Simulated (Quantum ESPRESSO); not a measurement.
# Carriers in GaAs (2H polytype, cell built by hand), part 5 of 7

Aim: where do the bands of GaAs (2H polytype, cell built by hand) have their extrema, how heavy are electrons and holes, and what Seebeck coefficient follows?

Quantum ESPRESSO 7.5; DFT PBEsol, scalar-relativistic, plane waves, GBRV ultrasoft pseudopotentials.

So far, gap on the ground-state mesh (eV): step 2 (a first look on a coarse mesh) 0.483; step 3 (relaxation) 0.449; step 4 (ground state) 0.450. The relaxed cell has a = 3.986, c = 6.571 Å (conventional setting).

**6. Bands along a path**

The levels are followed along a path through the zone.

A path through the symmetry points, for the eye.

bands.in reads:

```
 &control
  verbosity = 'high'
    calculation='bands',
    prefix='x',
    outdir='./tmp',
    pseudo_dir='./pseudo',
 /
 &system
  nbnd = 34
    ibrav=0,
    nat=4,
    ntyp=2,
    ecutwfc=45.0,
    ecutrho=270.0,
    occupations='fixed',
 /
 &electrons
  diago_full_acc = .true.
  diago_thr_init = 1.0d-9
    conv_thr=1.0d-12,
    mixing_beta=0.7,
    electron_maxstep=100,
 /
ATOMIC_SPECIES
 Ga     69.7230  Ga.upf
 As     74.9216  As.upf
CELL_PARAMETERS angstrom
     3.986216431    0.000000000    0.000000000
    -1.993108216    3.452164694    0.000000000
     0.000000000    0.000000000    6.570643311
ATOMIC_POSITIONS crystal
 Ga     0.333333333   0.666666667   0.000518689
 Ga     0.666666667   0.333333333   0.500518689
 As     0.333333333   0.666666667   0.374481311
 As     0.666666667   0.333333333   0.874481311
K_POINTS crystal
 75
   0.000000000  0.000000000  0.000000000 1
   0.062500000  0.000000000  0.000000000 1
   0.125000000  0.000000000  0.000000000 1
   0.187500000  0.000000000  0.000000000 1
   0.250000000  0.000000000  0.000000000 1
   0.312500000  0.000000000  0.000000000 1
   0.375000000  0.000000000  0.000000000 1
   0.437500000  0.000000000  0.000000000 1
      [... 67 more points cut here ...]
```

The run is started by

```console
$ OMP_NUM_THREADS=1 mpirun -n 4 pw.x -nk 4 -in bands.in > bands.out
```

Log:

```text
[banner, memory and clock lines left out]
Program PWSCF v.7.5

     Atomic positions and unit cell read from directory:
     ./tmp/x.save/

     Message from routine setup:
     using ibrav=0 with symmetry is DISCOURAGED, use correct ibrav instead

     G-vector sticks info

     bravais-lattice index     =            0
     lattice parameter (alat)  =       7.5329  a.u.
     unit-cell volume          =     610.1785 (a.u.)^3
     number of atoms/cell      =            4
     number of atomic types    =            2
     number of electrons       =        48.00
     number of Kohn-Sham states=           34
     kinetic-energy cutoff     =      45.0000  Ry
     charge density cutoff     =     270.0000  Ry
     Exchange-correlation= SLA  PW   PSX  PSC
                           (   1   4  10   8   0   0   0)

     celldm(1)=   7.532857  celldm(2)=   0.000000  celldm(3)=   0.000000
     celldm(4)=   0.000000  celldm(5)=   0.000000  celldm(6)=   0.000000

     crystal axes: (cart. coord. in units of alat)
               a(1) = (   1.000000   0.000000   0.000000 )
               a(2) = (  -0.500000   0.866025   0.000000 )
               a(3) = (   0.000000   0.000000   1.648341 )

     reciprocal axes: (cart. coord. in units 2 pi/alat)
               b(1) = (  1.000000  0.577350 -0.000000 )
               b(2) = (  0.000000  1.154701  0.000000 )
               b(3) = (  0.000000 -0.000000  0.606671 )

     PseudoPot. # 1 for Ga read from file:
     ./pseudo/Ga.upf
     Pseudo is Ultrasoft + core correction, Zval = 19.0
     Using radial grid of  871 points,  6 beta functions with:
                l(1) =   0
                l(2) =   0
                l(3) =   1
                l(4) =   1
                l(5) =   2
                l(6) =   2
     Q(r) pseudized with  8 coefficients,  rinner =    1.250   1.250   1.250
                                                       1.250   1.250

     PseudoPot. # 2 for As read from file:
     ./pseudo/As.upf
     Pseudo is Ultrasoft + core correction, Zval =  5.0
     Using radial grid of  875 points,  6 beta functions with:
                l(1) =   0
                l(2) =   0
                l(3) =   1
                l(4) =   1
                l(5) =   2
                l(6) =   2
     Q(r) pseudized with  8 coefficients,  rinner =    1.300   1.300   1.300
                                                       1.300   1.300

     atomic species   valence    mass     pseudopotential
     Ga               19.00    69.72300     Ga( 1.00)
     As                5.00    74.92160     As( 1.00)

     12 Sym. Ops. (no inversion) found ( 6 have fractional translation)

   Cartesian axes

     site n.     atom                  positions (alat units)
         1        Ga     tau(   1) = (  -0.0000000   0.5773503   0.0008550  )
         2        Ga     tau(   2) = (   0.5000000   0.2886751   0.8250254  )
         3        As     tau(   3) = (  -0.0000000   0.5773503   0.6172728  )
         4        As     tau(   4) = (   0.5000000   0.2886751   1.4414433  )

   Crystallographic axes

     site n.     atom                  positions (cryst. coord.)
         1        Ga     tau(   1) = (  0.3333333  0.6666667  0.0005187  )
         2        Ga     tau(   2) = (  0.6666667  0.3333333  0.5005187  )
         3        As     tau(   3) = (  0.3333333  0.6666667  0.3744813  )
         4        As     tau(   4) = (  0.6666667  0.3333333  0.8744813  )

     number of k points=    75
                       cart. coord. in units 2pi/alat
        k(    1) = (   0.0000000   0.0000000   0.0000000), wk =   0.0266667
        k(    2) = (   0.0625000   0.0360844   0.0000000), wk =   0.0266667
        k(    3) = (   0.1250000   0.0721688   0.0000000), wk =   0.0266667
        k(    4) = (   0.1875000   0.1082532   0.0000000), wk =   0.0266667
        k(    5) = (   0.2500000   0.1443376   0.0000000), wk =   0.0266667
        k(    6) = (   0.3125000   0.1804220   0.0000000), wk =   0.0266667
        [...]

                       cryst. coord.
        k(    1) = (   0.0000000   0.0000000   0.0000000), wk =   0.0266667
        k(    2) = (   0.0625000   0.0000000   0.0000000), wk =   0.0266667
        k(    3) = (   0.1250000   0.0000000   0.0000000), wk =   0.0266667
        k(    4) = (   0.1875000  -0.0000000   0.0000000), wk =   0.0266667
        k(    5) = (   0.2500000   0.0000000   0.0000000), wk =   0.0266667
        k(    6) = (   0.3125000   0.0000000   0.0000000), wk =   0.0266667
        [...]

     Dense  grid:    45665 G-vectors     FFT dimensions: (  40,  40,  72)

     Smooth grid:    24803 G-vectors     FFT dimensions: (  36,  36,  54)

     Dynamical RAM for                 wfc:       1.61 MB

     Dynamical RAM for     wfc (w. buffer):       1.61 MB

     Dynamical RAM for           str. fact:       1.39 MB

     Dynamical RAM for           local pot:       0.00 MB

     Dynamical RAM for          nlocal pot:       3.42 MB

     Dynamical RAM for                qrad:       2.64 MB

     Dynamical RAM for          rho,v,vnew:       4.73 MB

     Dynamical RAM for           G-vectors:       2.80 MB

     Dynamical RAM for          h,s,v(r/c):       0.21 MB

     Dynamical RAM for          <psi|beta>:       0.04 MB

     Dynamical RAM for                 psi:       3.23 MB

     Dynamical RAM for                hpsi:       3.23 MB

     Dynamical RAM for                spsi:       3.23 MB

     Dynamical RAM for      wfcinit/wfcrot:       3.25 MB

     Dynamical RAM for           addusdens:      33.27 MB

     The potential is recalculated from file :
     ./tmp/x.save/charge-density

     Starting wfcs are   32 randomized atomic wfcs +    2 random wfcs

     Band Structure Calculation
     Davidson diagonalization with overlap

     Computing kpt #:     1  of    19 on this pool

     Computing kpt #:     2  of    19 on this pool

     Computing kpt #:     3  of    19 on this pool

     Computing kpt #:     4  of    19 on this pool

     Computing kpt #:     5  of    19 on this pool

     Computing kpt #:     6  of    19 on this pool

     Computing kpt #:     7  of    19 on this pool

     Computing kpt #:     8  of    19 on this pool

     Computing kpt #:     9  of    19 on this pool

     Computing kpt #:    10  of    19 on this pool

     Computing kpt #:    11  of    19 on this pool

     Computing kpt #:    12  of    19 on this pool

     Computing kpt #:    13  of    19 on this pool

     Computing kpt #:    14  of    19 on this pool

     Computing kpt #:    15  of    19 on this pool

     Computing kpt #:    16  of    19 on this pool

     Computing kpt #:    17  of    19 on this pool

     Computing kpt #:    18  of    19 on this pool

     Computing kpt #:    19  of    19 on this pool

     ethr =  1.00E-09,  avg # of iterations = 38.1

     End of band structure calculation

          k = 0.0000 0.0000 0.0000 (  3039 PWs)   bands (ev):

   -86.9859 -86.9851 -86.9844 -86.9844 -86.9839 -86.9839  -7.6783  -7.5962
    -7.5931  -7.5931  -7.5804  -7.5804  -7.5226  -7.5226  -7.5094  -7.5094
    -5.6144  -3.8501   0.4587   5.9801   5.9801   7.0582   7.2471   7.2471
     7.6967   7.8886  10.6892  10.6892  11.0670  12.6174  12.6174  14.3710
    15.2304  15.2304

          k = 0.0625 0.0361 0.0000 (  3082 PWs)   bands (ev):

   -86.9860 -86.9856 -86.9846 -86.9845 -86.9844 -86.9841  -7.6795  -7.5974
    -7.5949  -7.5921  -7.5792  -7.5792  -7.5230  -7.5226  -7.5100  -7.5091
    -5.5727  -3.8179   0.4801   5.5301   5.8920   6.5048   7.0139   7.1899
     8.2823   8.3434  10.5976  10.7907  11.1798  12.5685  12.7807  14.6037
    14.8125  15.1304

          k = 0.1250 0.0722 0.0000 (  3108 PWs)   bands (ev):

   -86.9861 -86.9857 -86.9848 -86.9847 -86.9846 -86.9843  -7.6831  -7.6079
    -7.5925  -7.5895  -7.5758  -7.5758  -7.5243  -7.5224  -7.5119  -7.5085
    -5.4493  -3.7240   0.5369   4.7118   5.5528   5.6668   6.8441   7.0290
     8.8236   9.0164  10.5775  11.0589  11.4022  12.6080  13.2347  14.0045
    14.9708  15.2518

          k = 0.1875 0.1083 0.0000 (  3120 PWs)   bands (ev):

   -86.9861 -86.9858 -86.9849 -86.9847 -86.9847 -86.9845  -7.6884  -7.6230
    -7.5888  -7.5858  -7.5708  -7.5707  -7.5262  -7.5217  -7.5146  -7.5074
    -5.2498  -3.5774   0.6040   3.9102   4.6036   5.3795   6.5575   6.8012
     9.0064   9.3814  11.0296  11.3868  11.4390  13.1112  13.4713  13.9021
    14.9260  14.9670

     [... levels at further points cut ...]
          k = 0.3333 0.5774 0.0000 (  3108 PWs)   bands (ev):

   -86.9857 -86.9857 -86.9848 -86.9848 -86.9848 -86.9847  -7.6948  -7.6948
    -7.5810  -7.5579  -7.5579  -7.5545  -7.5230  -7.5217  -7.5217  -7.5093
    -3.2911  -3.2911   0.9060   0.9060   2.6277   4.1231   4.1231   4.3723
     9.3333  11.9697  11.9697  13.5410  13.5410  13.9783  14.2044  14.2044
    15.8658  15.8658

     XML data file, pseudopotentials, collected wavefunctions
```

Elapsed: 29 s, on 4 MPI ranks of Intel Xeon at 2.70GHz, shared host; peak memory 0.1 GiB.

The electronic bands at the labelled points (eV, zero at the Fermi or highest occupied level of the dense run; v1 is the highest filled band, c1 the lowest empty one):

| point | v4 | v3 | v2 | v1 | c1 | c2 | c3 | c4 |
| --- | --- | --- | --- | --- | --- | --- | --- | --- |
| Γ | -1.27 | -0.19 | 0.00 | 0.00 | 0.45 | 0.64 | 3.44 | 3.44 |
| halfway | -3.54 | -2.16 | -1.08 | -0.69 | 1.65 | 2.31 | 4.04 | 4.39 |
| M | -4.18 | -2.76 | -2.48 | -1.24 | 1.22 | 2.25 | 3.70 | 4.50 |
| halfway | -4.21 | -3.44 | -2.60 | -2.21 | 2.67 | 2.89 | 3.61 | 5.27 |
| K | -4.62 | -3.12 | -3.12 | -2.88 | 2.09 | 4.72 | 4.72 | 6.29 |
| halfway | -4.01 | -2.87 | -1.32 | -1.23 | 2.81 | 2.92 | 3.56 | 3.98 |
| Γ | -1.27 | -0.19 | 0.00 | 0.00 | 0.45 | 0.64 | 3.44 | 3.44 |
| halfway | -1.12 | -1.12 | -0.24 | -0.24 | 0.84 | 1.73 | 3.68 | 3.68 |
| A | -0.72 | -0.72 | -0.72 | -0.72 | 1.38 | 1.38 | 4.26 | 4.26 |
| halfway | -2.48 | -2.48 | -1.54 | -1.54 | 2.02 | 2.02 | 4.07 | 4.07 |
| L | -2.24 | -2.24 | -2.13 | -2.13 | 1.20 | 1.20 | 2.83 | 2.83 |
| halfway | -3.27 | -3.27 | -1.90 | -1.90 | 1.83 | 1.83 | 3.88 | 3.88 |
| H | -3.92 | -3.92 | -1.77 | -1.77 | 1.99 | 1.99 | 4.63 | 4.63 |
| halfway | -2.41 | -2.41 | -2.21 | -2.21 | 2.80 | 2.80 | 3.93 | 3.93 |
| A | -0.72 | -0.72 | -0.72 | -0.72 | 1.38 | 1.38 | 4.26 | 4.26 |
| jump to L | -2.24 | -2.24 | -2.13 | -2.13 | 1.20 | 1.20 | 2.83 | 2.83 |
| halfway | -3.53 | -2.59 | -2.00 | -1.54 | 1.26 | 1.37 | 3.59 | 4.09 |
| M | -4.18 | -2.76 | -2.48 | -1.24 | 1.22 | 2.25 | 3.70 | 4.50 |
| jump to H | -3.92 | -3.92 | -1.77 | -1.77 | 1.99 | 1.99 | 4.63 | 4.63 |
| halfway | -4.44 | -3.25 | -2.51 | -2.51 | 2.84 | 3.21 | 3.21 | 6.10 |
| K | -4.62 | -3.12 | -3.12 | -2.88 | 2.09 | 4.72 | 4.72 | 6.29 |

On this path the gap is direct, 0.45 eV, with the valence top at Γ and the conduction bottom at Γ.

**7. Locating the extrema**

An extremum need not lie on a mesh point. Small steps around each candidate give slope and curvature, and a Newton step moves towards the true extremum.

bands.in, as its differences from that of step 6:

```diff
@@ -36,11 +36,21 @@
 K_POINTS crystal
- 75
-   0.000000000  0.000000000  0.000000000 1
-   0.062500000  0.000000000  0.000000000 1
-   0.125000000  0.000000000  0.000000000 1
-   0.187500000  0.000000000  0.000000000 1
-   0.250000000  0.000000000  0.000000000 1
-   0.312500000  0.000000000  0.000000000 1
-   0.375000000  0.000000000  0.000000000 1
-   0.437500000  0.000000000  0.000000000 1
-      [... 67 more points cut here ...]
+ 19
+   0.000000000 -0.500000000  0.375000000 1
+   0.032075015 -0.516037508  0.375000000 1
+   0.000000000 -0.472222222  0.375000000 1
+   0.000000000 -0.500000000  0.427870557 1
+   0.022680461 -0.491698375  0.375000000 1
+   0.022680461 -0.530982085  0.375000000 1
+   0.022680461 -0.511340230  0.412385129 1
+   0.022680461 -0.511340230  0.337614871 1
+   0.000000000 -0.480358145  0.412385129 1
+   0.000000000 -0.480358145  0.337614871 1
+  -0.032075015 -0.483962493  0.375000000 1
+   0.000000000 -0.527777778  0.375000000 1
+   0.000000000 -0.500000000  0.322129443 1
+  -0.022680461 -0.508301625  0.375000000 1
+  -0.022680461 -0.469017915  0.375000000 1
+  -0.022680461 -0.488659770  0.337614871 1
+  -0.022680461 -0.488659770  0.412385129 1
+   0.000000000 -0.519641855  0.337614871 1
+   0.000000000 -0.519641855  0.412385129 1
```

Log:

```text
[banner, memory and clock lines left out]
Program PWSCF v.7.5

     Atomic positions and unit cell read from directory:
     ./tmp/x.save/

     Message from routine setup:
     using ibrav=0 with symmetry is DISCOURAGED, use correct ibrav instead

     G-vector sticks info

     bravais-lattice index     =            0
     lattice parameter (alat)  =       7.5329  a.u.
     unit-cell volume          =     610.1785 (a.u.)^3
     number of atoms/cell      =            4
     number of atomic types    =            2
     number of electrons       =        48.00
     number of Kohn-Sham states=           34
     kinetic-energy cutoff     =      45.0000  Ry
     charge density cutoff     =     270.0000  Ry
     Exchange-correlation= SLA  PW   PSX  PSC
                           (   1   4  10   8   0   0   0)

     celldm(1)=   7.532857  celldm(2)=   0.000000  celldm(3)=   0.000000
     celldm(4)=   0.000000  celldm(5)=   0.000000  celldm(6)=   0.000000

     crystal axes: (cart. coord. in units of alat)
               a(1) = (   1.000000   0.000000   0.000000 )
               a(2) = (  -0.500000   0.866025   0.000000 )
               a(3) = (   0.000000   0.000000   1.648341 )

     reciprocal axes: (cart. coord. in units 2 pi/alat)
               b(1) = (  1.000000  0.577350 -0.000000 )
               b(2) = (  0.000000  1.154701  0.000000 )
               b(3) = (  0.000000 -0.000000  0.606671 )

     PseudoPot. # 1 for Ga read from file:
     ./pseudo/Ga.upf
     Pseudo is Ultrasoft + core correction, Zval = 19.0
     Using radial grid of  871 points,  6 beta functions with:
                l(1) =   0
                l(2) =   0
                l(3) =   1
                l(4) =   1
                l(5) =   2
                l(6) =   2
     Q(r) pseudized with  8 coefficients,  rinner =    1.250   1.250   1.250
                                                       1.250   1.250

     PseudoPot. # 2 for As read from file:
     ./pseudo/As.upf
     Pseudo is Ultrasoft + core correction, Zval =  5.0
     Using radial grid of  875 points,  6 beta functions with:
                l(1) =   0
                l(2) =   0
                l(3) =   1
                l(4) =   1
                l(5) =   2
                l(6) =   2
     Q(r) pseudized with  8 coefficients,  rinner =    1.300   1.300   1.300
                                                       1.300   1.300

     atomic species   valence    mass     pseudopotential
     Ga               19.00    69.72300     Ga( 1.00)
     As                5.00    74.92160     As( 1.00)

     12 Sym. Ops. (no inversion) found ( 6 have fractional translation)

   Cartesian axes

     site n.     atom                  positions (alat units)
         1        Ga     tau(   1) = (  -0.0000000   0.5773503   0.0008550  )
         2        Ga     tau(   2) = (   0.5000000   0.2886751   0.8250254  )
         3        As     tau(   3) = (  -0.0000000   0.5773503   0.6172728  )
         4        As     tau(   4) = (   0.5000000   0.2886751   1.4414433  )

   Crystallographic axes

     site n.     atom                  positions (cryst. coord.)
         1        Ga     tau(   1) = (  0.3333333  0.6666667  0.0005187  )
         2        Ga     tau(   2) = (  0.6666667  0.3333333  0.5005187  )
         3        As     tau(   3) = (  0.3333333  0.6666667  0.3744813  )
         4        As     tau(   4) = (  0.6666667  0.3333333  0.8744813  )

     number of k points=    19
                       cart. coord. in units 2pi/alat
        k(    1) = (   0.0000000  -0.5773503   0.2275015), wk =   0.1052632
        k(    2) = (   0.0320750  -0.5773503   0.2275015), wk =   0.1052632
        k(    3) = (   0.0000000  -0.5452753   0.2275015), wk =   0.1052632
        k(    4) = (   0.0000000  -0.5773503   0.2595765), wk =   0.1052632
        k(    5) = (   0.0226805  -0.5546698   0.2275015), wk =   0.1052632
        k(    6) = (   0.0226805  -0.6000307   0.2275015), wk =   0.1052632
        [...]

                       cryst. coord.
        k(    1) = (   0.0000000  -0.5000000   0.3750000), wk =   0.1052632
        k(    2) = (   0.0320750  -0.5160375   0.3750000), wk =   0.1052632
        k(    3) = (   0.0000000  -0.4722222   0.3750000), wk =   0.1052632
        k(    4) = (   0.0000000  -0.5000000   0.4278706), wk =   0.1052632
        k(    5) = (   0.0226805  -0.4916984   0.3750000), wk =   0.1052632
        k(    6) = (   0.0226805  -0.5309821   0.3750000), wk =   0.1052632
        [...]

     Dense  grid:    45665 G-vectors     FFT dimensions: (  40,  40,  72)

     Smooth grid:    24803 G-vectors     FFT dimensions: (  36,  36,  54)

     Dynamical RAM for                 wfc:       1.61 MB

     Dynamical RAM for     wfc (w. buffer):       1.61 MB

     Dynamical RAM for           str. fact:       1.39 MB

     Dynamical RAM for           local pot:       0.00 MB

     Dynamical RAM for          nlocal pot:       3.42 MB

     Dynamical RAM for                qrad:       2.64 MB

     Dynamical RAM for          rho,v,vnew:       4.73 MB

     Dynamical RAM for           G-vectors:       2.80 MB

     Dynamical RAM for          h,s,v(r/c):       0.21 MB

     Dynamical RAM for          <psi|beta>:       0.04 MB

     Dynamical RAM for                 psi:       3.23 MB

     Dynamical RAM for                hpsi:       3.23 MB

     Dynamical RAM for                spsi:       3.23 MB

     Dynamical RAM for      wfcinit/wfcrot:       3.25 MB

     Dynamical RAM for           addusdens:      33.27 MB

     The potential is recalculated from file :
     ./tmp/x.save/charge-density

     Starting wfcs are   32 randomized atomic wfcs +    2 random wfcs

     Band Structure Calculation
     Davidson diagonalization with overlap

     Computing kpt #:     1  of     5 on this pool

     Computing kpt #:     2  of     5 on this pool

     Computing kpt #:     3  of     5 on this pool

     Computing kpt #:     4  of     5 on this pool

     Computing kpt #:     5  of     5 on this pool

     ethr =  1.00E-09,  avg # of iterations = 34.3

     End of band structure calculation

          k = 0.0000-0.5774 0.2275 (  3122 PWs)   bands (ev):

   -86.9859 -86.9857 -86.9851 -86.9848 -86.9847 -86.9846  -7.6986  -7.6883
    -7.5717  -7.5668  -7.5623  -7.5578  -7.5278  -7.5224  -7.5103  -7.5063
    -3.6463  -3.3362   0.2993   0.6867   4.3585   4.8586   5.3754   5.4175
     8.2092   8.6796  10.3675  10.3831  13.1445  14.1828  15.0492  16.2609
    18.0245  18.0974

          k = 0.0321-0.5774 0.2275 (  3119 PWs)   bands (ev):

   -86.9859 -86.9857 -86.9851 -86.9848 -86.9847 -86.9845  -7.6985  -7.6883
    -7.5716  -7.5669  -7.5623  -7.5578  -7.5277  -7.5224  -7.5104  -7.5065
    -3.6408  -3.3328   0.3025   0.6873   4.3350   4.8386   5.2745   5.4615
     8.2588   8.7476  10.3920  10.4085  13.0115  14.3124  14.9538  16.3078
    17.9185  18.0224

          k = 0.0000-0.5453 0.2275 (  3118 PWs)   bands (ev):

   -86.9859 -86.9857 -86.9850 -86.9848 -86.9847 -86.9846  -7.6983  -7.6878
    -7.5718  -7.5669  -7.5624  -7.5579  -7.5278  -7.5225  -7.5104  -7.5064
    -3.6696  -3.3465   0.3207   0.7235   4.3434   4.8665   5.3815   5.4252
     8.2117   8.6993  10.2852  10.5002  13.1429  14.1867  15.0378  16.2393
    17.7516  18.0910

          k = 0.0000-0.5774 0.2596 (  3124 PWs)   bands (ev):

   -86.9860 -86.9858 -86.9851 -86.9848 -86.9847 -86.9846  -7.6963  -7.6902
    -7.5702  -7.5649  -7.5648  -7.5595  -7.5263  -7.5231  -7.5096  -7.5072
    -3.5837  -3.4013   0.3479   0.5750   4.6432   4.9634   5.2747   5.2901
     8.2616   8.6273  10.1559  10.2032  13.5089  14.6169  14.6246  15.8540
    18.0410  18.0731

     [... levels at further points cut ...]
          k = 0.0000-0.6000 0.2502 (  3122 PWs)   bands (ev):

   -86.9859 -86.9858 -86.9850 -86.9849 -86.9847 -86.9846  -7.6968  -7.6894
    -7.5707  -7.5655  -7.5641  -7.5591  -7.5267  -7.5229  -7.5098  -7.5070
    -3.6135  -3.3882   0.3438   0.6241   4.5535   4.9356   5.3146   5.3312
     8.2393   8.6589  10.1766  10.2967  13.3981  14.4949  14.7381  15.9725
    17.8851  18.0699

     XML data file, pseudopotentials, collected wavefunctions
```

It took 12 s on 4 MPI ranks; peak memory 0.1 GiB.

[end of part 5 of 7]

[Launcher and loader lines and one remark on files are left out of these logs.]

[Logs are printed without paths, hosts, clocks, repeated set-up lines and the standing remarks that a program may print on its own settings, such as how far it seeks lower states.]

[Hosts, paths, dates, database ids (printed as entryN), source tags and the programs' standing remarks are cut or masked in the printed files.]
